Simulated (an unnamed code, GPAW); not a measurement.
**STM contrast on Br/Cr(110)**

What would a tunnelling microscope show on Br/Cr(110)?

Method: unnamed-code plane waves; slab in vacuum with a dipole correction, relaxation; PAW set soft_1, in the first sound run; inputs show where later runs differ, in GPAW 26.7.0 and the unnamed code.

Report form: the programs' logs are mostly left out.

## Step 1: The starting structure

The cell holds 17 atoms: 16 Cr and 1 Br. Cell: a = 4.988 Å, b = 4.988 Å, c = 26.416 Å, α = 90.0°, β = 90.0°, γ = 70.5°. Vacuum lies along c.

## Step 2: Relaxation

Forces are removed first; all later runs use this geometry. The lowest 8 atoms are held at bulk positions and keep their forces.

Input file input.yaml:

```yaml
crystal:
  lattice:
    - [4.0729350596, -2.88, 0.0]
    - [4.0729350596, 2.88, 0.0]
    - [0.0, 0.0, 26.4163660157]
  atoms:
    - { symbol: Cr, position: [0.0, 0.0, 0.3406978838] }
    - { symbol: Cr, position: [0.25, 0.25, 0.4177890147] }
    - { symbol: Cr, position: [0.0, 0.0, 0.4948801456] }
    - { symbol: Cr, position: [0.25, 0.25, 0.5719712765] }
    - { symbol: Cr, position: [0.0, 0.5, 0.3406978838] }
    - { symbol: Cr, position: [0.25, 0.75, 0.4177890147] }
    - { symbol: Cr, position: [0.0, 0.5, 0.4948801456] }
    - { symbol: Cr, position: [0.25, 0.75, 0.5719712765] }
    - { symbol: Cr, position: [0.5, 0.0, 0.3406978838] }
    - { symbol: Cr, position: [0.75, 0.25, 0.4177890147] }
    - { symbol: Cr, position: [0.5, 0.0, 0.4948801456] }
    - { symbol: Cr, position: [0.75, 0.25, 0.5719712765] }
    - { symbol: Cr, position: [0.5, 0.5, 0.3406978838] }
    - { symbol: Cr, position: [0.75, 0.75, 0.4177890147] }
    - { symbol: Cr, position: [0.5, 0.5, 0.4948801456] }
    - { symbol: Cr, position: [0.75, 0.75, 0.5719712765] }
    - { symbol: Br, position: [0.0, 0.0, 0.6593021162] }
kpoints:
  mp_grid: { grid: [7, 7, 1] }
hamiltonian:
  xc: pbe
  pseudopotentials: { kind: paw, paw: { folder: soft_1 } }
scf:
  occupations: { method: fermi_dirac, width: 0.1 }
efield:
  axis: 3
  dipole_correction: true
  ramp_width: 0.05
relax:
  f_tol: 0.02
  max_steps: 60
  constraints: [{ sites: [0, 1, 4, 5, 8, 9, 12, 13] }]
output:
  write_potential: true
  write_density: true
  volumetric_format: npy
```

Command:

```
dft run input.yaml --threads 4 --pin off --max-ram 8192MiB --backend cpu --events-out ev --progress --plain --runs-dir out
```

Run time: 4.9 min. Hardware: 4 threads of Arm Neoverse V1, shared host; peak memory 2.3 GiB; 19 min of CPU time.

This run has no spin polarisation although its electron count is odd.

The steps of the relaxation:

| step | energy less that of the first step (eV) | largest force component (eV/Å) |
| --- | --- | --- |
| 1 | 0.0000 | 1.4637 |
| 2 | -0.2961 | 0.8507 |
| 3 | -0.4419 | 0.1669 |
| 4 | -0.4611 | 0.0384 |
| 5 | -0.4616 | 0.0123 |

Forces are held to the 4 operations that the run works with; a distortion that breaks them can't arise in this run.

The atoms that moved most (Å):

| atom | dx | dy | dz | length |
| --- | --- | --- | --- | --- |
| Br17 | 0.000 | 0.000 | -0.470 | 0.470 |
| Cr12 | 0.000 | 0.030 | -0.169 | 0.172 |
| Cr8 | 0.000 | -0.030 | -0.169 | 0.172 |
| Cr16 | -0.019 | 0.000 | -0.116 | 0.118 |
| Cr4 | 0.019 | 0.000 | -0.116 | 0.118 |
| Cr15 | 0.000 | 0.000 | -0.061 | 0.061 |
| Cr3 | 0.000 | 0.000 | -0.046 | 0.046 |
| Cr11 | 0.000 | 0.000 | -0.008 | 0.008 |

This step gave:

```
free energy             : -56820.0122 eV
smearing term TS        : 0.5980 eV
symmetry operations     : 4
upper work function     : 4.080 eV
lower work function     : 4.905 eV
dipole along the normal : 0.1070 e·Å
dipole field            : 0.03124 V/Å
vacuum level above      : 7.305 eV
vacuum level below      : 8.130 eV
```

Electrostatic potential energy of an electron (with the applied field's), less the Fermi level, planar mean against z:

z (Å), electrostatic potential energy of an electron (with the applied field's), less the Fermi level, planar mean (eV) and a bar from the least value:
```
      0.0        4.5 #############################
      0.5        4.8 ##############################
      1.0        4.9 ##############################
      1.5        4.9 ##############################
      2.0        4.9 ##############################
      2.5        4.9 ##############################
      3.0        4.9 ##############################
      3.5        4.9 ##############################
      4.0        4.9 ##############################
      4.5        4.9 ##############################
      5.0        4.9 ##############################
      5.5        4.9 ##############################
      6.0        4.9 ##############################
      6.5        4.8 ##############################
      7.0        4.4 #############################
      7.5        3.4 ############################
      8.0       -0.1 ######################
      8.5      -10.3 #######
      9.0      -14.2 #
      9.5      -10.2 #######
     10.0       -2.0 ###################
     10.5       -9.7 ########
     11.0      -14.7 
     11.5      -11.1 #####
     12.0       -2.6 ##################
     12.5       -9.7 ########
     13.0      -14.6 
     13.5      -11.3 #####
     14.0       -3.5 #################
     14.5      -11.0 ######
     15.0      -14.4 
     15.5      -10.0 #######
     16.0       -0.9 #####################
     16.5       -1.5 ####################
     17.0       -2.6 ##################
     17.5        0.3 #######################
     18.0        3.3 ###########################
     18.5        3.9 ############################
     19.0        4.0 #############################
     19.5        4.1 #############################
     20.0        4.1 #############################
     20.5        4.1 #############################
     21.0        4.1 #############################
     21.5        4.1 #############################
     22.0        4.1 #############################
     22.5        4.1 #############################
     23.0        4.1 #############################
     23.5        4.1 #############################
     24.0        4.1 #############################
     24.5        4.1 #############################
     25.0        4.1 #############################
     25.5        4.1 #############################
     26.0        4.2 #############################
```

The valence density, planar mean oscillates, so the rows of the table below give means over windows of 2.05 Å about each position, cut where the curve ends. Its maxima inside the range that stand out by 2 % of the span (Å: e/Å³): 9.0: 2.59, 11.0: 2.60, 13.1: 2.59, 15.0: 2.62. Its minima: 10.0: 0.324, 12.0: 0.333, 13.9: 0.375.

Table of valence density, planar mean by z; means over each step:

| z (Å) | valence density, planar mean (e/Å³) |
| --- | --- |
| 3.07 | 0 |
| 5.12 | 4.0e-4 |
| 7.17 | 0.0484 |
| 9.22 | 1.16 |
| 11.28 | 1.17 |
| 13.32 | 1.19 |
| 15.37 | 1.11 |
| 17.42 | 0.125 |
| 19.47 | 0.00169 |
| 21.52 | 3.1e-6 |

The relaxation lowered the energy of the cell by 0.462 eV.

[end of part 1 of 3]

[Logs are printed without paths, hosts, clocks, repeated set-up lines and the standing remarks that a program may print on its own settings, such as how far it seeks lower states.]

[Hosts, paths, dates, database ids (printed as entryN), source tags and the programs' standing remarks are cut or masked in the printed files.]
